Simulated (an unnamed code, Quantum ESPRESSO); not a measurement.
# Screening and band shifts of 1T-CaF2, 2 layers, AA' stacking, part 6 of 6

Aim: how 1T-CaF2, 2 layers, AA' stacking screens a field along its normal, and what the field does to its bands.

Quantum ESPRESSO 7.5; plane-wave DFT, LDA, GBRV ultrasoft pseudopotentials; geometry and cross-check by the unnamed code with PAW datasets.

So far. Step 14 (Valence density): The density integrates to 48.000 electrons, as the 48 of the input ask. Step 19 (The same in the unnamed code: field 0.1 V/Å): At 0.1 V/Å the unnamed code's dipole is -0.0051 e Å against -0.0050 from pw.x, under another functional.

### Step 22. SCF with pw.x, with ecutwfc = 50 and ecutrho = 400

How much does a setting matter? One run is repeated with a change.

Level of this step: plane-wave DFT, LDA, GBRV ultrasoft pseudopotentials (Quantum ESPRESSO 7.5).

The input, f1.w0.in:

```
&control
  prefix = 'f1.w0'
  outdir = './out'
  pseudo_dir = './pseudo'
  calculation = 'scf'
  tprnfor = .true.
  tefield = .true.
  dipfield = .true.
/
&system
  ibrav = 0
  nat = 6
  ntyp = 2
  ecutwfc = 50
  ecutrho = 400
  occupations = 'smearing'
  smearing = 'fd'
  degauss = 0.004
  edir = 3
  emaxpos = 0.97
  eopreg = 0.04
  eamp = 0.00194469
/
&electrons
  conv_thr = 1e-09
  mixing_beta = 0.4
  electron_maxstep = 120
  mixing_mode = 'plain'
/
ATOMIC_SPECIES
  F   18.9984  f_lda_v1.4.uspp.F.UPF
  Ca  40.0780  ca_lda_v1.uspp.F.UPF
CELL_PARAMETERS angstrom
  3.64120795174797 0.00000000000000 -0.00000000000000
  -1.82060397587398 3.15337858667564 -0.00000000000000
  -0.00000000000000 -0.00000000000000 23.97589045900000
ATOMIC_POSITIONS crystal
  F   0.666666666667 0.333333333333 0.384939142650
  Ca  -0.000000000000 -0.000000000000 0.424205067376
  F   0.333333333333 0.666666666667 0.462650780869
  F   0.666666666667 0.333333333333 0.537966941911
  Ca  0.333333333333 0.666666666667 0.575624563741
  F   0.000000000000 0.000000000000 0.614613503453
K_POINTS automatic
  12 12 1 0 0 0
```

On the command line:

```console
OMP_NUM_THREADS=1 mpirun -n 4 pw.x -nk 4 -in f1.w0.in > f1.w0.out
```

Output:

```text
[banner, memory and clock lines left out]
Program PWSCF v.7.5 starts
[citation notice left out]

[...]
bravais-lattice index     =            0
     lattice parameter (alat)  =       6.8809  a.u.
     unit-cell volume          =    1857.7743 (a.u.)^3
     number of atoms/cell      =            6
     number of atomic types    =            2
     number of electrons       =        48.00
     number of Kohn-Sham states=           29
     kinetic-energy cutoff     =      50.0000  Ry
     charge density cutoff     =     400.0000  Ry
     scf convergence threshold =      1.0E-09
     mixing beta               =       0.4000
     number of iterations used =            8  plain     mixing
     Exchange-correlation= SLA  PZ   NOGX NOGC
                           (   1   1   0   0   0   0   0)

[...]
PseudoPot. # 1 for F  read from file:
     ./pseudo/f_lda_v1.4.uspp.F.UPF
     Pseudo is Ultrasoft, Zval =  7.0
     Generated by new atomic code, or converted to UPF format
     Using radial grid of  799 points,  4 beta functions with:
                l(1) =   0
                l(2) =   0
                l(3) =   1
                l(4) =   1
     Q(r) pseudized with  8 coefficients,  rinner =    0.950   0.950   0.950

     PseudoPot. # 2 for Ca read from file:
     ./pseudo/ca_lda_v1.uspp.F.UPF
     Pseudo is Ultrasoft + core correction, Zval = 10.0
     Generated by new atomic code, or converted to UPF format
     Using radial grid of  845 points,  6 beta functions with:
                l(1) =   0
                l(2) =   0
                l(3) =   1
                l(4) =   1
                l(5) =   2
                l(6) =   2
     Q(r) pseudized with  8 coefficients,  rinner =    1.500   1.500   1.500
                                                       1.500   1.500

     atomic species   valence    mass     pseudopotential
     F                 7.00    18.99840     F ( 1.00)
     Ca               10.00    40.07800     Ca( 1.00)

     No symmetry found

[...]
number of k points=    74  Fermi-Dirac smearing, width (Ry)=  0.0040
[...]
Dense  grid:   250585 G-vectors     FFT dimensions: (  45,  45, 300)

     Smooth grid:    88751 G-vectors     FFT dimensions: (  32,  32, 216)

     Initial potential from superposition of free atoms

     starting charge      47.9905, renormalised to      48.0000

     negative rho (up, down):  1.410E-04 0.000E+00

     Adding external electric field

     Computed dipole along edir(3) :
        Dipole               -0.0000 Ry au,         -0.0001 Debye
        Dipole field         -0.0000 Ry au,

        E field amplitude [Ha a.u.]:  1.9447E-03
        Potential amp.        0.1692 Ry
        Total length         43.4956 bohr

     Starting wfcs are   36 randomized atomic wfcs

     Self-consistent Calculation

     iteration #  1     ecut=    50.00 Ry     beta= 0.40
     Davidson diagonalization with overlap
     ethr =  1.00E-02,  avg # of iterations =  2.0

     negative rho (up, down):  4.114E-05 0.000E+00

     Adding external electric field

     Computed dipole along edir(3) :
        Dipole               -0.0055 Ry au,         -0.0139 Debye
        Dipole field         -0.0000 Ry au,

        E field amplitude [Ha a.u.]:  1.9447E-03
        Potential amp.        0.1724 Ry
        Total length         43.4956 bohr

     total energy              =    -344.91109025 Ry
     estimated scf accuracy    <       0.76136294 Ry

     iteration #  2     ecut=    50.00 Ry     beta= 0.40
[...]
negative rho (up, down):  5.078E-05 0.000E+00

[...]
Dipole               -0.0099 Ry au,         -0.0251 Debye
[...]
E field amplitude [Ha a.u.]:  1.9447E-03
[...]
total energy              =    -345.09776229 Ry
     estimated scf accuracy    <       0.06015335 Ry

     iteration #  3     ecut=    50.00 Ry     beta= 0.40
[...]
negative rho (up, down):  1.457E-04 0.000E+00

[...]
Dipole               -0.0124 Ry au,         -0.0316 Debye
[...]
E field amplitude [Ha a.u.]:  1.9447E-03
[...]
total energy              =    -345.09627163 Ry
     estimated scf accuracy    <       0.01606638 Ry

     iteration #  4     ecut=    50.00 Ry     beta= 0.40
[...]
c_bands:  1 eigenvalues not converged
[...]
negative rho (up, down):  1.250E-04 0.000E+00

[...]
Dipole               -0.0112 Ry au,         -0.0285 Debye
[...]
E field amplitude [Ha a.u.]:  1.9447E-03
[...]
total energy              =    -345.09773269 Ry
     estimated scf accuracy    <       0.00472773 Ry

     iteration #  5     ecut=    50.00 Ry     beta= 0.40
[...]
negative rho (up, down):  1.305E-04 0.000E+00

[...]
Dipole               -0.0085 Ry au,         -0.0215 Debye
[...]
E field amplitude [Ha a.u.]:  1.9447E-03
[...]
total energy              =    -345.09857963 Ry
     estimated scf accuracy    <       0.00010495 Ry

     iteration #  6     ecut=    50.00 Ry     beta= 0.40
[...]
c_bands:  1 eigenvalues not converged
[...]
negative rho (up, down):  1.323E-04 0.000E+00

[...]
Dipole               -0.0096 Ry au,         -0.0243 Debye
[...]
E field amplitude [Ha a.u.]:  1.9447E-03
[...]
total energy              =    -345.09854605 Ry
     estimated scf accuracy    <       0.00027991 Ry

     iteration #  7     ecut=    50.00 Ry     beta= 0.40
[...]
c_bands:  1 eigenvalues not converged
[...]
negative rho (up, down):  1.347E-04 0.000E+00

[...]
Dipole               -0.0095 Ry au,         -0.0241 Debye
[...]
E field amplitude [Ha a.u.]:  1.9447E-03
[...]
total energy              =    -345.09860407 Ry
     estimated scf accuracy    <       0.00000124 Ry

     iteration #  8     ecut=    50.00 Ry     beta= 0.40
[...]
negative rho (up, down):  1.362E-04 0.000E+00

[...]
Dipole               -0.0094 Ry au,         -0.0239 Debye
[...]
E field amplitude [Ha a.u.]:  1.9447E-03
[...]
total energy              =    -345.09860484 Ry
     estimated scf accuracy    <       0.00000016 Ry

     iteration #  9     ecut=    50.00 Ry     beta= 0.40
[...]
negative rho (up, down):  1.374E-04 0.000E+00

[...]
Dipole               -0.0094 Ry au,         -0.0240 Debye
[...]
E field amplitude [Ha a.u.]:  1.9447E-03
[...]
total energy              =    -345.09860482 Ry
     estimated scf accuracy    <       0.00000019 Ry

     iteration # 10     ecut=    50.00 Ry     beta= 0.40
[...]
negative rho (up, down):  1.381E-04 0.000E+00

[...]
Dipole               -0.0094 Ry au,         -0.0240 Debye
[...]
E field amplitude [Ha a.u.]:  1.9447E-03
[...]
total energy              =    -345.09860487 Ry
     estimated scf accuracy    <       0.00000001 Ry

     iteration # 11     ecut=    50.00 Ry     beta= 0.40
[...]
negative rho (up, down):  1.393E-04 0.000E+00

[...]
Dipole               -0.0094 Ry au,         -0.0240 Debye
[...]
E field amplitude [Ha a.u.]:  1.9447E-03
[...]
End of self-consistent calculation

          k = 0.0000 0.0000 0.0000 ( 11111 PWs)   bands (ev):

   -41.3874 -40.6423 -25.0261 -24.7585 -24.2787 -24.0307 -22.5251 -22.5251
   -22.2163 -21.7978 -21.7978 -21.4614  -7.3440  -7.3413  -7.3413  -6.7177
    -6.7177  -6.5953  -6.1058  -6.1058  -6.0581  -5.4269  -5.4269  -5.3842
     1.1806   2.1684   2.6998   3.2906   3.3178

          k = 0.0000 0.0962 0.0000 ( 11141 PWs)   bands (ev):

   -41.3844 -40.6392 -25.0360 -24.7810 -24.3054 -24.0483 -22.5309 -22.4720
   -22.2413 -21.8038 -21.7437 -21.4861  -7.3899  -7.3151  -7.2914  -6.6987
    -6.6895  -6.5879  -6.1506  -6.1240  -6.0544  -5.4683  -5.4452  -5.3491
     1.3199   2.2785   2.7999   3.2293   3.3241

[...]
the Fermi energy is    -1.1302 ev

!    total energy              =    -345.09860487 Ry
     estimated scf accuracy    <          6.2E-10 Ry
     smearing contrib. (-TS)   =       0.00000000 Ry
     internal energy E=F+TS    =    -345.09860487 Ry

     The total energy is F=E-TS. E is the sum of the following terms:
     one-electron contribution =   -2850.56252538 Ry
     hartree contribution      =    1434.41079011 Ry
     xc contribution           =     -60.35293680 Ry
     ewald contribution        =    1131.40602987 Ry
     electric field correction =       0.00003733 Ry

     convergence has been achieved in  11 iterations

     negative rho (up, down):  1.393E-04 0.000E+00

     Forces acting on atoms (cartesian axes, Ry/au):

     atom    1 type  1   force =    -0.00000004   -0.00000003    0.01623581
     atom    2 type  2   force =     0.00000005    0.00000001    0.00401338
     atom    3 type  1   force =    -0.00000002   -0.00000003   -0.00890260
     atom    4 type  1   force =     0.00000003   -0.00000001    0.00784425
     atom    5 type  2   force =    -0.00000002    0.00000005    0.00067958
     atom    6 type  1   force =    -0.00000001    0.00000000   -0.01987042

     Total force =     0.028562     Total SCF correction =     0.000025

[...]
```

Beside the run it was changed from:

```
                     quantity   this run  unchanged run  difference
dipole along the normal (e·Å)  -0.004997      -0.005017      2.1e-5
             free energy (eV)  -4695.306      -4695.291      -0.015
               SCF iterations         11              7
```

The free energy moves by -2.5 meV an atom.

This run starts from superposed atoms, the unchanged one from a saved density, so their iteration counts don't compare.

The physical values in this table move by up to 0.41 %.

### Step 23. The arithmetic

α = Δp/E = (-0.00502 − (-0.03056)) e Å / 0.1 V/Å = 0.2555 e Å²/V; times e/(4πε₀) = 14.40 V Å this is 3.678 Å³. With A = 11.482 Å², 4πα/A = 4.026 Å.

### Step 24. Outcome

```yaml
polarisability_along_the_normal_a_cell: 3.68 Å³
sheet_polarisability_4pi_alpha_a: 4.03 Å
dipole_without_a_field: -0.0306 e·Å
kohn_sham_ionisation_potential_upper_face: 9.11 eV
gap_along_the_path_at_0_v_a: 6.60 eV
gap_along_the_path_at_0p2_v_a: 6.19 eV
gap_along_the_path_at_0p4_v_a: 5.45 eV
```

In words: The sheet answers a field with a polarisability of 3.68 Å³ a cell, or 4πα/A = 4.03 Å (LDA, GBRV ultrasoft). In pw.x the dipole follows the field linearly over the range tried. At 0.4 V/Å the vacuum beside the ramp sinks to the sheet's conduction band or below, so the lowest empty level there is likely a free-electron state of the cell and the shrinking gap not the sheet's. A perfect conductor 4.03 Å thick would screen alike; the outer atoms lie 5.51 Å apart. At 0.1 V/Å the sheet takes 0.403 eV off the potential drop. At 0.2 V/Å the gap along the path goes from 6.60 to 6.19 eV. Quantum ESPRESSO and the unnamed code give 3.678 and 3.654 Å³ for the polarisability (pw.x from 0 and 0.1 V/Å, the unnamed code from ±0.1 V/Å, under PBE), which agree. The ions stay at their zero-field places, so this is the electrons' response alone. Semilocal gaps are too small, and in strong fields empty levels can belong to the vacuum.

[Logs are printed without paths, hosts, clocks, repeated set-up lines and the standing remarks that a program may print on its own settings, such as how far it seeks lower states.]

[Hosts, paths, dates, database ids (printed as entryN), source tags and the programs' standing remarks are cut or masked in the printed files.]

[Maps of the electrostatic potential energy from the unnamed code leave out the sawtooth potential of an applied field or a dipole correction, so their vacuum need not be flat; planar profiles and work functions include it.]
